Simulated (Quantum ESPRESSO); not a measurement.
# CrO2: valence-band photoemission, part 12 of 22

Aim: the valence spectrum of CrO2 from He I to hard X-rays, and which orbitals make each feature.

Quantum ESPRESSO 7.5; DFT, LDA, plane waves, ultrasoft GBRV pseudopotentials, scalar-relativistic (the session's first sound run).

So far. Step 5 (The base run: bands): Of the bands kept, 3 cross the Fermi level on this path, both spins counted. Step 9 (With a Hubbard U: bands): Of the bands kept, 3 cross the Fermi level on this path, both spins counted.

### 13. Antiparallel moments: bands

Level of this step: DFT, LDA+U, plane waves, ultrasoft GBRV pseudopotentials, scalar-relativistic (Quantum ESPRESSO).

The bands are solved at chosen points on the fixed potential.

Input file bands.in:

```
&control
  calculation = 'bands'
  prefix = 'pes'
  outdir = './tmp'
  pseudo_dir = './pp'
  verbosity = 'high'
/
&system
  ibrav = 0
  nat = 6
  ntyp = 3
  ecutwfc = 40.0
  ecutrho = 200.0
  occupations = 'smearing'
  nbnd = 44
  smearing = 'fd'
  degauss = 0.00147
  nspin = 2
  starting_magnetization(1) = 0.214
  starting_magnetization(2) = -0.214
/
&electrons
  conv_thr = 3.6e-08
  mixing_beta = 0.3
  electron_maxstep = 120
  diago_full_acc = .true.
/
ATOMIC_SPECIES
Cr 51.9961 cr_lda_v1.5.uspp.F.UPF
Cr1 51.9961 cr_lda_v1.5.uspp.F.UPF
O 15.9990 o_lda_v1.2.uspp.F.UPF
CELL_PARAMETERS angstrom
 4.421000000 0.000000000 0.000000000
 0.000000000 4.421000000 0.000000000
 0.000000000 0.000000000 2.917000000
ATOMIC_POSITIONS crystal
Cr 0.500000000 0.500000000 0.500000000
Cr1 0.000000000 0.000000000 0.000000000
O 0.801000000 0.199000000 0.500000000
O 0.699000000 0.699000000 0.000000000
O 0.199000000 0.801000000 0.500000000
O 0.301000000 0.301000000 0.000000000
K_POINTS crystal
93
 0.00000000 0.00000000 0.00000000 1
 0.00000000 0.05000000 0.00000000 1
 0.00000000 0.10000000 0.00000000 1
 0.00000000 0.15000000 0.00000000 1
 0.00000000 0.20000000 0.00000000 1
 0.00000000 0.25000000 0.00000000 1
 ! [... 85 more points ...]
 0.50000000 0.50000000 0.45000000 1
 0.50000000 0.50000000 0.50000000 1
HUBBARD (ortho-atomic)
U Cr-3d 3.7
U Cr1-3d 3.7
```

Run with:

```sh
$ OMP_NUM_THREADS=1 mpirun -n 4 pw.x -nk 4 -in bands.in > bands.out
```

Log:

```text
[banner, memory and clock lines left out]
Program PWSCF v.7.5 starts

          URL

     Atomic positions and unit cell read from directory:
     ./tmp/pes.save/

     Message from routine setup:
     using ibrav=0 with symmetry is DISCOURAGED, use correct ibrav instead

     G-vector sticks info

     bravais-lattice index     =            0
     lattice parameter (alat)  =       8.3545  a.u.
     unit-cell volume          =     384.7460 (a.u.)^3
     number of atoms/cell      =            6
     number of atomic types    =            3
     number of electrons       =        52.00
     number of Kohn-Sham states=           44
     kinetic-energy cutoff     =      40.0000  Ry
     charge density cutoff     =     200.0000  Ry
     Exchange-correlation= SLA  PZ   NOGX NOGC
                           (   1   1   0   0   0   0   0)
     Hubbard projectors: ortho-atomic
     Hubbard parameters of DFT+U (Dudarev formulation) in eV:
     U(Cr-3d) =  3.7000
     U(Cr1-3d) =  3.7000

     Internal variables: lda_plus_u =T, lda_plus_u_kind = 0

     Internal variables: orbital_resolved =F, hub_pot_fix =F, apply_U = F

     celldm(1)=   8.354479  celldm(2)=   0.000000  celldm(3)=   0.000000
     celldm(4)=   0.000000  celldm(5)=   0.000000  celldm(6)=   0.000000

     crystal axes: (cart. coord. in units of alat)
               a(1) = (   1.000000   0.000000   0.000000 )
               a(2) = (   0.000000   1.000000   0.000000 )
               a(3) = (   0.000000   0.000000   0.659805 )

     reciprocal axes: (cart. coord. in units 2 pi/alat)
               b(1) = (  1.000000  0.000000  0.000000 )
               b(2) = (  0.000000  1.000000  0.000000 )
               b(3) = (  0.000000  0.000000  1.515598 )

     PseudoPot. # 1 for Cr read from file:
     ./pp/cr_lda_v1.5.uspp.F.UPF
     Pseudo is Ultrasoft + core correction, Zval = 14.0
     Generated by new atomic code, or converted to UPF format
     Using radial grid of  857 points,  6 beta functions with:
                l(1) =   0
                l(2) =   0
                l(3) =   1
                l(4) =   1
                l(5) =   2
                l(6) =   2
     Q(r) pseudized with  8 coefficients,  rinner =    0.950   0.950   0.950
                                                       0.950   0.950

     PseudoPot. # 2 for Cr read from file:
     ./pp/cr_lda_v1.5.uspp.F.UPF
     Pseudo is Ultrasoft + core correction, Zval = 14.0
     Generated by new atomic code, or converted to UPF format
     Using radial grid of  857 points,  6 beta functions with:
                l(1) =   0
                l(2) =   0
                l(3) =   1
                l(4) =   1
                l(5) =   2
                l(6) =   2
     Q(r) pseudized with  8 coefficients,  rinner =    0.950   0.950   0.950
                                                       0.950   0.950

     PseudoPot. # 3 for O  read from file:
     ./pp/o_lda_v1.2.uspp.F.UPF
     Pseudo is Ultrasoft + core correction, Zval =  6.0
     Generated by new atomic code, or converted to UPF format
     Using radial grid of  737 points,  5 beta functions with:
                l(1) =   0
                l(2) =   0
                l(3) =   1
                l(4) =   1
                l(5) =   2
     Q(r) pseudized with  8 coefficients,  rinner =    0.900   0.900   0.900
                                                       0.900   0.900

     atomic species   valence    mass     pseudopotential
     Cr               14.00    51.99610     Cr( 1.00)
     Cr1              14.00    51.99610     Cr( 1.00)
     O                 6.00    15.99900     O ( 1.00)

     Starting magnetic structure
     atomic species   magnetization
     Cr              0.214
     Cr1            -0.214
     O               0.000

      8 Sym. Ops., with inversion, found

                                    s                        frac. trans.

      isym =  1     identity

 cryst.   s( 1) = (     1          0          0      )
                  (     0          1          0      )
                  (     0          0          1      )

 cart.    s( 1) = (  1.0000000  0.0000000  0.0000000 )
                  (  0.0000000  1.0000000  0.0000000 )
                  (  0.0000000  0.0000000  1.0000000 )

      isym =  2     180 deg rotation - cart. axis [0,0,1]

 cryst.   s( 2) = (    -1          0          0      )
                  (     0         -1          0      )
                  (     0          0          1      )

 cart.    s( 2) = ( -1.0000000  0.0000000  0.0000000 )
                  (  0.0000000 -1.0000000  0.0000000 )
                  (  0.0000000  0.0000000  1.0000000 )

      isym =  3     180 deg rotation - cart. axis [1,1,0]

 cryst.   s( 3) = (     0          1          0      )
                  (     1          0          0      )
                  (     0          0         -1      )

 cart.    s( 3) = (  0.0000000  1.0000000  0.0000000 )
                  (  1.0000000  0.0000000  0.0000000 )
                  (  0.0000000  0.0000000 -1.0000000 )

      isym =  4     180 deg rotation - cart. axis [1,-1,0]

 cryst.   s( 4) = (     0         -1          0      )
                  (    -1          0          0      )
                  (     0          0         -1      )

 cart.    s( 4) = (  0.0000000 -1.0000000  0.0000000 )
                  ( -1.0000000  0.0000000  0.0000000 )
                  (  0.0000000  0.0000000 -1.0000000 )

      isym =  5     inversion

 cryst.   s( 5) = (    -1          0          0      )
[...]
cart.    s( 5) = ( -1.0000000  0.0000000  0.0000000 )
[...]
isym =  6     inv. 180 deg rotation - cart. axis [0,0,1]

 cryst.   s( 6) = (     1          0          0      )
[...]
cart.    s( 6) = (  1.0000000  0.0000000  0.0000000 )
[...]
isym =  7     inv. 180 deg rotation - cart. axis [1,1,0]

 cryst.   s( 7) = (     0         -1          0      )
                  (    -1          0          0      )
                  (     0          0          1      )

 cart.    s( 7) = (  0.0000000 -1.0000000  0.0000000 )
                  ( -1.0000000  0.0000000  0.0000000 )
                  (  0.0000000  0.0000000  1.0000000 )

      isym =  8     inv. 180 deg rotation - cart. axis [1,-1,0]

 cryst.   s( 8) = (     0          1          0      )
                  (     1          0          0      )
                  (     0          0          1      )

 cart.    s( 8) = (  0.0000000  1.0000000  0.0000000 )
                  (  1.0000000  0.0000000  0.0000000 )
                  (  0.0000000  0.0000000  1.0000000 )

   Cartesian axes

     site n.     atom                  positions (alat units)
[...]
eigenvalues:
       0.368  0.369  0.385  0.969  0.988
     eigenvectors (columns):
      -0.000  0.000  0.584  0.000 -0.812
       0.000 -0.707  0.000 -0.707 -0.000
       0.000 -0.707  0.000  0.707  0.000
      -1.000 -0.000 -0.000  0.000 -0.000
      -0.000  0.000  0.812 -0.000  0.584
     occupation matrix ns (before diag.):
       0.783 -0.000 -0.000  0.000 -0.286
      -0.000  0.669 -0.300  0.000  0.000
      -0.000 -0.300  0.669  0.000  0.000
       0.000  0.000  0.000  0.368 -0.000
      -0.286  0.000  0.000 -0.000  0.591
     SPIN  2
     eigenvalues:
       0.076  0.110  0.184  0.285  0.298
     eigenvectors (columns):
      -0.867 -0.000 -0.000  0.000  0.498
      -0.000 -0.707  0.000 -0.707  0.000
      -0.000  0.707  0.000 -0.707  0.000
       0.000 -0.000 -1.000 -0.000 -0.000
[...]
occupation matrix ns (before diag.):
[...]
------------------------ ATOM    2 ------------------------
     Tr[ns(  2)] (up, down, total) =   0.95359  3.07839  4.03198
     Atomic magnetic moment for atom   2 =  -2.12480
     SPIN  1
     eigenvalues:
[...]
eigenvectors (columns):
[...]
occupation matrix ns (before diag.):
[...]
SPIN  2
     eigenvalues:
[...]
eigenvectors (columns):
[...]
-0.000  0.707  0.000  0.707  0.000
       1.000  0.000 -0.000  0.000 -0.000
       0.000 -0.000  0.812 -0.000  0.584
     occupation matrix ns (before diag.):
       0.783 -0.000 -0.000 -0.000  0.286
      -0.000  0.669  0.300  0.000  0.000
      -0.000  0.300  0.669  0.000  0.000
      -0.000  0.000  0.000  0.367 -0.000
       0.286  0.000  0.000 -0.000  0.591

     Number of occupied Hubbard levels =    8.0640

     Atomic wfc used for Hubbard projectors are orthogonalized

     Starting wfcs are   36 randomized atomic wfcs +    8 random wfcs

     Band Structure Calculation
     Davidson diagonalization with overlap

     Computing kpt #:     1  of    47 on this pool

     Computing kpt #:     2  of    47 on this pool

     Computing kpt #:     3  of    47 on this pool

     Computing kpt #:     4  of    47 on this pool

     Computing kpt #:     5  of    47 on this pool

     Computing kpt #:     6  of    47 on this pool

     Computing kpt #:     7  of    47 on this pool

     Computing kpt #:     8  of    47 on this pool

     Computing kpt #:     9  of    47 on this pool

     Computing kpt #:    10  of    47 on this pool

     Computing kpt #:    11  of    47 on this pool

     Computing kpt #:    12  of    47 on this pool

     Computing kpt #:    13  of    47 on this pool

     Computing kpt #:    14  of    47 on this pool

     Computing kpt #:    15  of    47 on this pool

     Computing kpt #:    16  of    47 on this pool

[...]
Computing kpt #:    40  of    47 on this pool

     Computing kpt #:    41  of    47 on this pool

     Computing kpt #:    42  of    47 on this pool

     Computing kpt #:    43  of    47 on this pool

     Computing kpt #:    44  of    47 on this pool

     Computing kpt #:    45  of    47 on this pool

     Computing kpt #:    46  of    47 on this pool

     Computing kpt #:    47  of    47 on this pool

     ethr =  6.92E-11,  avg # of iterations = 25.7

     End of band structure calculation

 ------ SPIN UP ------------

          k = 0.0000 0.0000 0.0000 (  1663 PWs)   bands (ev):

   -62.7868 -60.5460 -34.5066 -34.4999 -34.1926 -32.5615 -32.4708 -31.6790
    -9.0235  -7.1377  -6.7800  -6.7458   2.6447   3.8198   4.1504   5.2734
     5.4062   6.5533   6.6211   7.0526   7.6347   7.8694   8.8597   9.2396
     9.2601   9.7597  10.2108  11.7026  12.2569  12.8166  13.1396  14.6870
    15.3106  16.1717  17.9210  21.0335  21.2017  24.2085  24.7786  25.5025
    27.9010  29.2207  29.2576  29.3985

          k = 0.0000 0.0500 0.0000 (  1647 PWs)   bands (ev):

   -62.7868 -60.5460 -34.5066 -34.4999 -34.1926 -32.5615 -32.4708 -31.6790
    -9.0131  -7.1448  -6.7847  -6.7507   2.6627   3.8298   4.1678   5.2738
     5.4126   6.5358   6.6060   7.0349   7.6476   7.8716   8.8646   9.1802
     9.2268   9.7532  10.2417  11.7449  12.2751  12.8254  13.1322  14.6735
    15.3054  16.1582  17.9564  21.0447  21.2138  24.2031  24.7740  25.5112
    27.8885  29.2228  29.2819  29.3999

          k = 0.0000 0.1000 0.0000 (  1637 PWs)   bands (ev):

   -62.7868 -60.5460 -34.5066 -34.4999 -34.1926 -32.5616 -32.4709 -31.6790
    -8.9823  -7.1680  -6.8003  -6.7608   2.7151   3.8592   4.2204   5.2748
     5.4317   6.4752   6.5742   6.9851   7.6800   7.8748   8.8800   9.0116
     9.1522   9.7259  10.3201  11.8613  12.3287  12.8522  13.1110  14.6334
    15.2906  16.1181  18.0602  21.0737  21.2521  24.1835  24.7639  25.5364
    27.8506  29.2069  29.3543  29.4212

          k = 0.0000 0.1500 0.0000 (  1637 PWs)   bands (ev):

   -62.7868 -60.5460 -34.5066 -34.4999 -34.1926 -32.5617 -32.4710 -31.6790
[...]
27.7938  29.1542  29.4628  29.4731

          k = 0.0000 0.2000 0.0000 (  1643 PWs)   bands (ev):

[...]
27.7267  29.0848  29.4652  29.6366

          k = 0.0000 0.2500 0.0000 (  1637 PWs)   bands (ev):

[...]
27.6593  29.0255  29.3501  29.8419

          k = 0.0000 0.3000 0.0000 (  1651 PWs)   bands (ev):

[...]
27.6009  28.9984  29.0872  30.0858

          k = 0.0000 0.3500 0.0000 (  1655 PWs)   bands (ev):

[...]
27.5633  28.7170  29.0356  30.3639

          k = 0.0000 0.4000 0.0000 (  1655 PWs)   bands (ev):

[...]
27.5606  28.3358  29.1397  30.3633

          k = 0.0000 0.4500 0.0000 (  1656 PWs)   bands (ev):

[...]
27.6137  28.0055  29.3243  29.9491

          k = 0.0000 0.5000 0.0000 (  1660 PWs)   bands (ev):

[...]
27.7152  27.8020  29.5471  29.6482

          k = 0.0500 0.5000 0.0000 (  1650 PWs)   bands (ev):

[...]
27.7121  27.7952  29.5823  29.6901

          k = 0.1000 0.5000 0.0000 (  1658 PWs)   bands (ev):

[...]
27.7023  27.7749  29.6779  29.8035

          k = 0.1500 0.5000 0.0000 (  1648 PWs)   bands (ev):

[...]
27.6879  27.7439  29.8052  29.9574

          k = 0.2000 0.5000 0.0000 (  1654 PWs)   bands (ev):

[...]
27.6708  27.7078  29.9212  30.1099

          k = 0.2500 0.5000 0.0000 (  1658 PWs)   bands (ev):

[...]
27.6523  27.6784  29.9755  30.2140

[...]
26.6347  26.6825  26.8866  27.1905

          k = 0.0000 0.4000 0.7578 (  1632 PWs)   bands (ev):

[...]
26.5755  26.6491  26.9630  27.2249

          k = 0.0000 0.4500 0.7578 (  1628 PWs)   bands (ev):

[...]
26.5125  26.6789  27.1089  27.2856

          k = 0.0000 0.5000 0.7578 (  1628 PWs)   bands (ev):

[...]
26.4863  26.7052  27.2287  27.3532

          k = 0.0500 0.5000 0.7578 (  1632 PWs)   bands (ev):

[...]
26.5104  26.7606  27.0406  27.0949

          k = 0.1000 0.5000 0.7578 (  1624 PWs)   bands (ev):

[...]
26.4319  26.7945  26.9315  26.9798

          k = 0.1500 0.5000 0.7578 (  1624 PWs)   bands (ev):

[...]
8.6660   9.1977  10.0662  12.3881  12.6086  12.8227  13.5820  13.7675
    15.3606  15.5337  22.1992  22.2283  23.8067  23.8790  26.0329  26.1084
    26.2039  26.5944  27.1468  27.1604

          k = 0.2000 0.5000 0.7578 (  1628 PWs)   bands (ev):

   -62.7733 -60.5306 -34.4946 -34.4727 -34.3552 -32.5487 -32.4388 -31.8695
    -7.2941  -7.2443  -7.0603  -6.9944   3.3569   3.8569   4.6497   4.7069
     5.5370   5.7157   6.4456   6.5182   7.4631   7.4919   8.1434   8.5367
     8.7196   9.2529  10.1275  12.3453  12.7019  12.8844  13.5814  13.7412
    15.2777  15.4483  22.0658  22.1133  23.7503  23.7893  25.8452  25.8663
    26.1600  26.5052  27.3943  27.4186

          k = 0.2500 0.5000 0.7578 (  1624 PWs)   bands (ev):

   -62.7733 -60.5306 -34.4946 -34.4727 -34.3552 -32.5488 -32.4389 -31.8695
[... further rows ...]
```

It took 36 s on 4 MPI ranks of Arm Neoverse V1, shared host.

The electronic bands at the labelled points (eV, zero at the Fermi level; # counts the bands kept):

```csv
point,up #12,up #13,up #14,up #15,down #12,down #13,down #14,down #15
Γ,-0.86,-0.84,-0.34,0.11,-0.86,-0.84,-0.34,0.11
halfway,-1.23,-1.11,-0.61,0.52,-1.23,-1.11,-0.61,0.52
X,-1.17,-1.16,-0.93,0.80,-1.17,-1.16,-0.93,0.80
halfway,-1.77,-1.48,-1.29,1.14,-1.77,-1.48,-1.29,1.14
M,-2.10,-1.81,-1.78,1.36,-2.10,-1.81,-1.78,1.36
halfway,-1.80,-1.69,-0.89,0.91,-1.84,-0.89,-0.83,0.92
Γ,-0.86,-0.84,-0.34,0.11,-0.86,-0.84,-0.34,0.11
halfway,-1.53,-1.12,-0.21,0.15,-1.53,-1.12,-0.21,0.16
Z,-2.04,-1.95,0.18,0.52,-2.04,-1.95,0.17,0.52
halfway,-2.23,-1.86,-0.20,0.30,-2.24,-1.86,-0.20,0.30
R,-1.57,-1.51,-0.98,-0.13,-1.57,-1.51,-0.98,-0.13
halfway,-1.57,-1.32,-0.79,0.09,-1.57,-1.32,-0.79,0.09
A,-1.70,-1.08,-0.55,0.29,-1.70,-1.09,-0.55,0.29
halfway,-1.85,-1.75,-0.60,0.40,-1.95,-1.73,-0.21,0.12
Z,-2.04,-1.95,0.18,0.52,-2.04,-1.95,0.17,0.52
jump to X,-1.17,-1.16,-0.93,0.80,-1.17,-1.16,-0.93,0.80
halfway,-1.60,-0.91,-0.68,0.49,-1.60,-0.91,-0.68,0.50
R,-1.57,-1.51,-0.98,-0.13,-1.57,-1.51,-0.98,-0.13
jump to M,-2.10,-1.81,-1.78,1.36,-2.10,-1.81,-1.78,1.36
halfway,-2.05,-1.63,-1.23,0.89,-2.05,-1.63,-1.23,0.89
A,-1.70,-1.08,-0.55,0.29,-1.70,-1.09,-0.55,0.29
```

Of the bands kept, 4 cross the Fermi level on this path, both spins counted.

(Part 12 of 22 ends here.)

[Logs are printed without paths, hosts, clocks, repeated set-up lines and the standing remarks that a program may print on its own settings, such as how far it seeks lower states.]

[Hosts, paths, dates, database ids (printed as entryN), source tags and the programs' standing remarks are cut or masked in the printed files.]

[Maps of the electrostatic potential energy from the unnamed code leave out the sawtooth potential of an applied field or a dipole correction, so their vacuum need not be flat; work functions include it.]

[Peak lists hold at most the 14 tallest peaks of each spectrum; further lines can be left out.]
